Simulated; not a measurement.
## WSO (2H monolayer (Janus)): the gap up the ladder of methods

Wanted: a ladder of band gaps for WSO (2H monolayer (Janus)), from density functionals to G0W0.

Program: an electronic-structure code. Level of theory: density functionals, hybrids and G0W0, plane waves, PAW. Results are calculated unless marked as measured.

### 1. The structure

The cell holds 3 atoms: 1 W, 1 O and 1 S. Its edges and angles: a = 3.005 Å, b = 3.005 Å, c = 28.800 Å, α = 90.0°, β = 90.0°, γ = 120.0°. Vacuum lies along c.

The structure was relaxed with PBE. The runs that relaxed it are not among those shown. Spin-orbit coupling is left out unless a step names it. The Coulomb interaction is cut off across the vacuum.

The logs state that the PAW files were generated under PBE.

### 2. PBE on the 9×9×1 mesh

Levels along a band path and on the mesh show where this functional puts the band edges.

This step: DFT, PBE, plane waves, PAW; PAW set soft_1.

File input.yaml:

```yaml
crystal:
  lattice:
    - [3.0054232082, 0.0, 0.0]
    - [-1.5027116041, 2.6027728474, 0.0]
    - [0.0, 0.0, 28.8]
  atoms:
    - { symbol: W, position: [0.3333333333, 0.6666666667, 0.5081420806] }
    - { symbol: O, position: [0.6666666667, 0.3333333333, 0.5486219072] }
    - { symbol: S, position: [0.6666666667, 0.3333333333, 0.4513780928] }
  periodic: [true, true, false]
kpoints:
  mp_grid: { grid: [9, 9, 1] }
  band_path:
    path:
      - [0, 0, 0]
      - [0.5, 0, 0]
      - [0.3333333333333, 0.3333333333333, 0]
      - [0, 0, 0]
    npoints: 10
hamiltonian:
  xc: pbe
  pseudopotentials: { kind: paw, paw: { folder: soft_1 } }
scf:
  occupations: { method: fermi_dirac, width: 0.02 }
  n_extra_bands: 5
output:
  eigenvalues: true
  write_density: true
  write_potential: true
  elf: true
  volumetric_format: npy
```

The run is started by

```
$ dft run input.yaml --threads 4 --pin off --max-ram 17510MiB --backend cpu --events-out ev --progress --plain --runs-dir out
```

Numbers of over 12 decimals in the logs are rounded to 6 here.

What it wrote:

```text
scf.n_extra_bands = 5 over 13 filled bands (N_el = 26.0): the run solves 18 bands
Engine: dft, x86_64-unknown-linux-gnu
Pseudopotentials: kind: paw
Pseudopotential: W, paw, valence charge 14, recommended cutoff 420 eV (normal), soft_1/W.paw
Pseudopotential: O, paw, valence charge 6, recommended cutoff 420 eV (normal), soft_1/O.paw
Pseudopotential: S, paw, valence charge 6, recommended cutoff 420 eV (normal), soft_1/S.paw
Functional definition: PBE
  parameter kappa = 0.804
  parameter beta = 0.066725
  exchange = pbe_x(kappa = kappa, mu = beta*pi^2/3)
  correlation = pbe_c(beta = beta)
Crystal: 3 atoms, lattice volume = 225.286 Å³
Basis set: ecut = 420 eV, 4249 PW (Γ)
Bands: 18, of which v1, the nominal top of the filled ones, is band 13 counted from 1 (12 counted from 0)
Symmetry: 6 space group operations
Space group: P3m1 (ITA 156), of the structure as read, at distance tolerance 6.1e-5 Å
k-points: 12 of 81 (time reversal used)
Non-local potential: W, projectors of the file, l = 0: 3, l = 1: 2, l = 2: 2, l = 3: 1
Non-local potential: O, projectors of the file, l = 0: 2, l = 1: 2, l = 2: 1
Non-local potential: S, projectors of the file, l = 0: 2, l = 1: 2, l = 2: 1
PAW form: soft (Blöchl's): semilocal exchange-correlation on the pseudo side does not see the compensation charge
PAW one-centre angular grid: W, 590 points (default); XC on 64 Gauss nodes
PAW one-centre angular grid: O, 110 points (default); XC on 64 Gauss nodes
PAW one-centre angular grid: S, 110 points (default); XC on 64 Gauss nodes
Initial density: superposition of atomic densities (neutral atoms: chi_scale 0, normalization atom)
Initial wavefunctions: pseudopotential atomic-orbital guess
Functional: x = pbe(κ = 0.804, μ = 0.219515), c = pbe(β = 0.066725)
SCF iter   1: F=—  HF=-11858.380157 eV  |F-HF|=—  |Δ(HF+E_count)|=         —  Δρ=5.15e-2  dr2=7.16e0  ethr=3.10e-3  ⟨swp⟩=17.0  Hψ=2418  notcnv=0
preconditioner: auto → none  [insulator: Δε(μ)=2.181 eV  Ē_g=11.727 eV  σ=0.020 eV  W_gap=1.00  n_scr=16 (ndim 8)  ℏωp=10.5 eV  f_vac=0.775  D(μ)=0.00/eV (n_scr^D=0)  ε∞_Penn≈1.8]
SCF iter   2: F=—  HF=-11860.441007 eV  |F-HF|=—  |Δ(HF+E_count)|=    2.06e0  Δρ=9.11e-2  dr2=4.75e1  ethr=3.10e-3  ⟨swp⟩=6.6  Hψ=923  notcnv=0  defer=12  recentre
preconditioner: auto → LDOS  [insulator: Δε(μ)=0.096 eV  Ē_g=9.827 eV  σ=0.020 eV  W_gap=0.75  n_scr=16 (ndim 8)  ℏωp=10.5 eV  f_vac=0.781  D(μ)=1.68/eV (n_scr^D=10)  ε∞_Penn≈2.1  β→1.0]
SCF iter   3: F=—  HF=-11857.215096 eV  |F-HF|=—  |Δ(HF+E_count)|=    3.23e0  Δρ=2.75e-2  dr2=2.22e0  ethr=3.10e-3  ⟨swp⟩=5.6  Hψ=828  notcnv=0
SCF iter   4: F=—  HF=-11857.090426 eV  |F-HF|=—  |Δ(HF+E_count)|=   1.25e-1  Δρ=1.29e-2  dr2=2.92e0  ethr=3.10e-3  ⟨swp⟩=4.7  Hψ=670  notcnv=0  defer=12
SCF iter   5: F=—  HF=-11856.784616 eV  |F-HF|=—  |Δ(HF+E_count)|=   3.06e-1  Δρ=4.82e-3  dr2=6.45e-2  ethr=3.10e-3  ⟨swp⟩=3.9  Hψ=465  notcnv=0  defer=12
SCF iter   6: F=—  HF=-11856.781038 eV  |F-HF|=—  |Δ(HF+E_count)|=   3.58e-3  Δρ=1.46e-3  dr2=2.14e-2  ethr=2.48e-4  ⟨swp⟩=3.9  Hψ=559  notcnv=0  defer=12
SCF iter   7: F=—  HF=-11856.778970 eV  |F-HF|=—  |Δ(HF+E_count)|=   2.07e-3  Δρ=5.49e-4  dr2=2.15e-3  ethr=8.24e-5  ⟨swp⟩=3.2  Hψ=326  notcnv=0  defer=12
SCF iter   8: F=—  HF=-11856.779040 eV  |F-HF|=—  |Δ(HF+E_count)|=   7.00e-5  Δρ=2.10e-4  dr2=3.01e-4  ethr=8.26e-6  ⟨swp⟩=3.6  Hψ=516  notcnv=0  defer=12
SCF iter   9: F=—  HF=-11856.779016 eV  |F-HF|=—  |Δ(HF+E_count)|=   2.37e-5  Δρ=7.70e-5  dr2=3.21e-5  ethr=1.16e-6  ⟨swp⟩=3.2  Hψ=331  notcnv=0  defer=12
SCF iter  10: F=—  HF=-11856.778998 eV  |F-HF|=—  |Δ(HF+E_count)|=   1.83e-5  Δρ=3.87e-5  dr2=7.07e-6  ethr=1.24e-7  ⟨swp⟩=3.7  Hψ=446  notcnv=0  defer=12
SCF iter  11: F=—  HF=-11856.778997 eV  |F-HF|=—  |Δ(HF+E_count)|=   7.16e-7  Δρ=2.21e-5  dr2=2.87e-6  ethr=2.72e-8  ⟨swp⟩=1.9  Hψ=299  notcnv=0  defer=12
SCF iter  12: F=-11856.778997 eV  HF=-11856.778997 eV  |F-HF|=8.64e-8  |Δ(HF+E_count)|=   2.72e-7  Δρ=2.69e-6  dr2=9.04e-8  ethr=3.85e-10  ⟨swp⟩=16.6  Hψ=1426  notcnv=0
SCF 1 converged in 12 iterations: F = -11856.778997 eV  dr2 = 9.04e-8
[...]
NSCF: frozen V_eff on 31 k-points
WARN: The output density's exchange-correlation potential varies sharply where the density is thin. Do not read a vacuum level from v_tot or v_xc, or from such a field of the output density. On a cell that repeats whose density bears no net charge and no dipole along the vacuum's axis use v_es (v_loc + v_h of the components); under efield.dipole_correction with no amplitude use v_es + v_field, which holds any externa [...]
SCF converged after 12 iterations
Free energy (F): -11856.778997 eV
Harris-Foulkes:  -11856.778997 eV  (|F-HF|=8.64e-8)
Internal energy: -11856.778997 eV  (E = F + TS)
E sigma→0 (E₀):  -11856.778997 eV
Fermi energy:    -4.842684 eV
--- Per-component energies (eV) ---
  E_band       = -655.996255
  E_kinetic    = 694.718636
  E_local      = -47820.802204  (includes V_loc(G=0)·N_el)
  E_nonlocal   = 61.333535
  E_hartree    = 23513.777112
  E_xc         = -427.848014
  E_vxc        = -404.998057  (∫ρ·V_xc dr)
  E_paw        = -9348.069444  (= ΣΔE_a)
  E_vpaw       = -213.811907  (= ΣTr[D̂ρ^β])
  E_aug_tail   = 0.000891  (compensation charges beyond the density's cutoff)
  E_ewald      = 21470.110490
  E_smearing   = -0.000000  (= −TS)
  E_closure    = -0.000000  (closes the sum)
  Σ components = -11856.778997   (vs F -11856.778997, Δ=0.00e0)
--- Band table (eV; the first three rows and the last of 12) ---
  k-point 0: bands = [... 9 lower, -9.1036, -7.8392, -7.8392, -5.6121, -3.2753, -3.2753, -2.7478, -2.7478, ... 1 higher]
  k-point 1: bands = [... 9 lower, -9.1452, -8.2158, -8.0175, -5.8561, -3.4423, -3.2785, -3.0219, -2.4845, ... 1 higher]
  k-point 2: bands = [... 9 lower, -9.9395, -8.4802, -8.2252, -6.6090, -3.6604, -3.3128, -2.8127, -1.8292, ... 1 higher]
  k-point 11: bands = [... 9 lower, -10.6445, -9.8204, -8.8193, -6.5600, -4.0594, -2.4802, -1.6243, -0.8737, ... 1 higher]
```

It took 2.7 s on 4 threads of Intel Xeon 6975P-C (Granite Rapids), shared host; peak memory 0.5 GiB; 9.3 s of CPU time.

This step gave:

```
filled bands                    : 13
gap                             : 1.553 eV
valence top at                  : Γ
conduction bottom at            : K
least direct gap                : 2.327 eV
cell height                     : 28.80 Å
thickness between outer atoms   : 2.801 Å
ionisation potential (top face) : 6.420 eV
electron affinity (top face)    : 4.867 eV
```

Over mesh and path the gap is 1.553 eV, from k = Γ to k = (0.333, 0.333, 0.000). The least direct gap found is 2.327 eV, at k = (0.050, 0.000, 0.000). The program's warnings for this run: xc potential rough in thin density.

### 3. PBE+SOC on the 9×9×1 mesh

This run has two-component orbitals with spin-orbit coupling.

This step: DFT, PBE with spin-orbit coupling, plane waves, PAW; PAW set soft_1.

input.yaml, the sections that differ from step 2:

```yaml
hamiltonian:
  xc: pbe
  pseudopotentials: { kind: paw_fr, paw: { folder: soft_1 } }
scf:
  occupations: { method: fixed }
  n_extra_bands: 10
magnetization:
  noncollinear: true
  spin_orbit: true
output:
  eigenvalues: true
# crystal, kpoints: as in step 2
```

What it wrote:

```text
[...]
non-collinear run that drives no moment, with spin-orbit: no starting moment large enough to seed its density (crystal.atoms[].spin), no starting occupations that ask for one, no magnetisation constraint and no magnetic field, so the semilocal B_xc is pinned to zero
Crystal: 3 atoms, lattice volume = 225.286 Å³
Basis set: ecut = 420 eV, 4249 PW (Γ)
Bands: 36, of which v1, the nominal top of the filled ones, is band 26 counted from 1 (25 counted from 0)
Symmetry: 6 space group operations + 6 with time reversal
[...]
k-points: 12 of 81 (time reversal used)
Projection manifold: j_resolved (fully-relativistic pseudo-atomic orbitals)
[...]
Magnetization: |M| = 0.0000 μB,  M = (+0.0000, +0.0000, +0.0000) μB
Absolute magnetization: 0.0000 μB (∫|m|)
  site 0: m = (+0.0000, +0.0000, +0.0000) μB, |m| = 0.0000 μB  (R = 0.86 Å)
  site 1: m = (+0.0000, +0.0000, +0.0000) μB, |m| = 0.0000 μB  (R = 0.86 Å)
  site 2: m = (+0.0000, +0.0000, +0.0000) μB, |m| = 0.0000 μB  (R = 0.98 Å)
Free energy (F): -11881.398071 eV
[...]
Internal energy: -11881.398071 eV  (E = F + TS)
E sigma→0 (E₀):  -11881.398071 eV
Fermi energy:    -5.607890 eV
[...]
--- Band table (eV; the first three rows and the last of 12) ---
  k-point 0: bands = [... 22 lower, -7.8244, -7.8244, -5.6079, -5.6079, -3.3514, -3.3514, -3.2411, -3.2411, ... 6 higher]
  k-point 1: bands = [... 22 lower, -8.0357, -7.9672, -5.8535, -5.8473, -3.6073, -3.4999, -3.2424, -3.1380, ... 6 higher]
  k-point 2: bands = [... 22 lower, -8.2409, -8.1605, -6.6182, -6.5798, -3.8208, -3.6109, -3.3196, -3.2590, ... 6 higher]
  k-point 11: bands = [... 22 lower, -8.8516, -8.7915, -6.7519, -6.3537, -4.0879, -4.0806, -2.5341, -2.4506, ... 6 higher]
  ° read free of the cell's end (the report's vacuum.weakly_bound_levels)
[key lines of the parts left out:]
SCF converged after 11 iterations
```

Run time: 13 s. Hardware: 4 threads; peak memory 1 GiB; 46 s of CPU time.

Numbers from this step:

```
filled bands                    : 26
gap                             : 1.520 eV
valence top at                  : Γ
conduction bottom at            : K
least direct gap                : 2.183 eV
cell height                     : 28.80 Å
thickness between outer atoms   : 2.801 Å
ionisation potential (top face) : 6.413 eV
electron affinity (top face)    : 4.893 eV
```

Over mesh and path the gap is 1.520 eV, from k = Γ to k = (0.333, 0.333, 0.000). The least direct gap found is 2.183 eV, at k = (0.033, 0.033, 0.000). PBE+SOC against PBE: 1.520 − 1.553 = −0.033 eV, with the same mesh, set of files (read in its fully relativistic form for the spin-orbit run) and cutoff, and both edges at the same k points.

### 4. r2SCAN on the 9×9×1 mesh

r2SCAN is a meta-GGA: it depends on the kinetic-energy density as well as on the density and its gradient.

This step: DFT, r2SCAN, plane waves, PAW; PAW set soft_1.

File input.yaml:

```yaml
crystal:
  lattice:
    - [3.0054232082, 0.0, 0.0]
    - [-1.5027116041, 2.6027728474, 0.0]
    - [0.0, 0.0, 28.8]
  atoms:
    - { symbol: W, position: [0.3333333333, 0.6666666667, 0.5081420806] }
    - { symbol: O, position: [0.6666666667, 0.3333333333, 0.5486219072] }
    - { symbol: S, position: [0.6666666667, 0.3333333333, 0.4513780928] }
  periodic: [true, true, false]
kpoints:
  mp_grid: { grid: [9, 9, 1] }
  band_path:
    path:
      - [0.0, 0.0, 0.0]
      - [0.5, 0.0, 0.0]
      - [0.3333333333, 0.3333333333, 0.0]
      - [0.05, 0.0, 0.0]
    npoints: 1
hamiltonian:
  xc: r2scan
  pseudopotentials: { kind: paw, paw: { folder: soft_1 } }
scf:
  occupations: { method: fixed }
  n_extra_bands: 5
output:
  eigenvalues: true
  write_density: true
  write_potential: true
  elf: true
  volumetric_format: npy
```

What it wrote:

```text
[...]
Crystal: 3 atoms, lattice volume = 225.286 Å³
Basis set: ecut = 500 eV, 5817 PW (Γ), exchange–correlation on 96×96×864 points (64 copies of the dense FFT grid, shifted against one another)
Bands: 18, of which v1, the nominal top of the filled ones, is band 13 counted from 1 (12 counted from 0)
Symmetry: 6 space group operations
[...]
k-points: 12 of 81 (time reversal used)
[...]
--- Band table (eV; the first three rows and the last of 12) ---
  k-point 0: bands = [... 9 lower, -9.4853, -8.1722, -8.1722, -5.8412, -3.2989, -3.2989, -2.7704, -2.7704, ... 1 higher]
  k-point 1: bands = [... 9 lower, -9.5339, -8.5593, -8.3545, -6.0941, -3.4700, -3.3310, -2.9951, -2.4757, ... 1 higher]
  k-point 2: bands = [... 9 lower, -10.3444, -8.8481, -8.5740, -6.8629, -3.6926, -3.3832, -2.7658, -1.7927, ... 1 higher]
  k-point 11: bands = [... 9 lower, -11.0737, -10.2173, -9.2199, -6.8194, -4.1812, -2.4741, -1.6118, -0.7797, ... 1 higher]
[key lines of the parts left out:]
SCF converged after 11 iterations
Free energy (F): -11874.100455 eV
Fermi energy:    -5.841176 eV
```

Elapsed: 3.9 s, on 4 threads; peak memory 0.9 GiB.

This step gave:

- gap: 1.660 eV
- valence top at: Γ
- conduction bottom at: K
- least direct gap: 2.538 eV
- ionisation potential (top face): 6.699 eV
- electron affinity (top face): 5.039 eV

Over mesh and listed points the gap is 1.660 eV, from k = Γ to k = (0.333, 0.333, 0.000). The least direct gap found is 2.538 eV, at k = (0.050, 0.000, 0.000). r2SCAN against PBE: 1.660 − 1.553 = +0.107 eV. The runs also differ in plane-wave cutoff (420 eV and 500 eV), so how much of this comes from the functional alone is not known. The program's warnings for this run: metallic iterate; xc potential rough in thin density.

### 5. HSE06 on the 6×6×1 mesh

HSE06 mixes in a quarter of exact exchange at short range.

This step: DFT, HSE06, plane waves, PAW; PAW set soft_1.

Changes to input.yaml since step 4:

```diff
@@ -11,3 +11,3 @@
 kpoints:
-  mp_grid: { grid: [9, 9, 1] }
+  mp_grid: { grid: [6, 6, 1] }
   band_path:
@@ -20,3 +20,3 @@
 hamiltonian:
-  xc: r2scan
+  xc: hse06
   pseudopotentials: { kind: paw, paw: { folder: soft_1 } }
@@ -25,2 +25,3 @@
   n_extra_bands: 5
+  convergence: { dr2_threshold: 1.0e-10 }
 output:
```

What it wrote:

```text
[...]
davidson cushion auto → on  (no smearing: the cushion is to keep the highest requested band from converging to the state above it; pin scf.eigensolver.cushion to override)
Crystal: 3 atoms, lattice volume = 225.286 Å³
Basis set: ecut = 420 eV, 4249 PW (Γ)
Bands: 18, of which v1, the nominal top of the filled ones, is band 13 counted from 1 (12 counted from 0)
Symmetry: 6 space group operations
[...]
k-points: 7 of 36 (time reversal used)
[...]
k-point 0: bands = [... 9 lower, -10.1304, -8.6100, -8.6100, -6.1466, -3.0255, -3.0255, -2.4412, -2.4412, ... 1 higher]
  k-point 1: bands = [... 9 lower, -10.4610, -9.3187, -8.9507, -6.8169, -3.3789, -3.1127, -2.6764, -1.7603, ... 1 higher]
  k-point 2: bands = [... 9 lower, -11.7934, -9.5950, -8.9725, -7.8925, -3.2996, -2.8920, -1.8995, -0.7444, ... 1 higher]
  k-point 6: bands = [... 9 lower, -11.9388, -10.9501, -9.8824, -7.1425, -4.0073, -2.1376, -1.2024, -0.3114, ... 1 higher]
  the weakly bound empty levels are not read free of the cell's end (exact_exchange)
[key lines of the parts left out:]
Free energy (F): -11857.797653 eV
Fermi energy:    -6.146556 eV
```

Run time: 26 s. Hardware: 4 threads; peak memory 2.5 GiB.

This step gave:

```
gap                             : 2.139 eV
valence top at                  : Γ
conduction bottom at            : K
least direct gap                : 3.117 eV
ionisation potential (top face) : 7.079 eV
electron affinity (top face)    : 4.940 eV
exact-exchange fraction         : 0.25
```

Over mesh and listed points the gap is 2.139 eV, from k = Γ to k = (0.333, 0.333, 0.000). The least direct gap found is 3.117 eV, at k = (0.050, 0.000, 0.000). HSE06 against PBE: 2.139 − 1.553 = +0.586 eV. The runs also differ in mesh (9×9×1 and 6×6×1), so how much of this comes from the functional alone is not known. The program's warnings for this run: metallic iterate; xc potential rough in thin density.

### 6. PBE0 on the 6×6×1 mesh

PBE0 mixes in a quarter of exact exchange at all distances.

This step: DFT, PBE0, plane waves, PAW; PAW set soft_1.

Changes to input.yaml since step 5:

```diff
@@ -20,3 +20,3 @@
 hamiltonian:
-  xc: hse06
+  xc: pbe0
   pseudopotentials: { kind: paw, paw: { folder: soft_1 } }
@@ -25,3 +25,2 @@
   n_extra_bands: 5
-  convergence: { dr2_threshold: 1.0e-10 }
 output:
```

What it wrote:

```text
[...]
Crystal: 3 atoms, lattice volume = 225.286 Å³
Basis set: ecut = 420 eV, 4249 PW (Γ)
Bands: 18, of which v1, the nominal top of the filled ones, is band 13 counted from 1 (12 counted from 0)
Symmetry: 6 space group operations
[...]
k-points: 7 of 36 (time reversal used)
[...]
k-point 0: bands = [... 9 lower, -10.5399, -8.9877, -8.9877, -6.4957, -2.6691, -2.6691, -2.0754, -2.0754, ... 1 higher]
  k-point 1: bands = [... 9 lower, -10.8662, -9.7118, -9.3346, -7.1836, -3.0236, -2.7566, -2.3128, -1.3837, ... 1 higher]
  k-point 2: bands = [... 9 lower, -12.1989, -9.9950, -9.3610, -8.2839, -2.9326, -2.5315, -1.5264, -0.3594, ... 1 higher]
  k-point 6: bands = [... 9 lower, -12.3518, -11.3550, -10.2825, -7.5033, -3.6755, -1.7681, -0.8181, 0.0767, ... 1 higher]
  the weakly bound empty levels are not read free of the cell's end (exact_exchange)
[key lines of the parts left out:]
Free energy (F): -11855.600235 eV
Fermi energy:    -6.495679 eV
```

It took 26 s on 4 threads; peak memory 2.6 GiB.

This step gave:

```yaml
gap: 2.820 eV
valence_top_at: Γ
conduction_bottom_at: K
least_direct_gap: 3.819 eV
ionisation_potential_top_face: 7.434 eV
electron_affinity_top_face: 4.614 eV
exact_exchange_fraction: 0.25
```

Over mesh and listed points the gap is 2.820 eV, from k = Γ to k = (0.333, 0.333, 0.000). The least direct gap found is 3.819 eV, at k = (0.050, 0.000, 0.000). PBE0 against HSE06: 2.820 − 2.139 = +0.681 eV, with the same mesh, files and cutoff, and both edges at the same k points. The program's warnings for this run: metallic iterate; xc potential rough in thin density.

[end of part 1 of 2]

[Paths, hosts, dates, memory and timing lines, banners, echoed tables and standing remarks are left out of the program output.]

[Logs are printed without paths, hosts, clocks, repeated set-up lines and the standing remarks that a program may print on its own settings, such as how far it seeks lower states.]

[Runs of the session that timed out or met a known fault of the program may be left out.]

[Cells called generated may have been cut or substituted from an entry of the Crystallography Open Database or the Materials Project.]

[Hosts, paths, dates, database ids (printed as entryN), source tags and the programs' standing remarks are cut or masked in the printed files.]
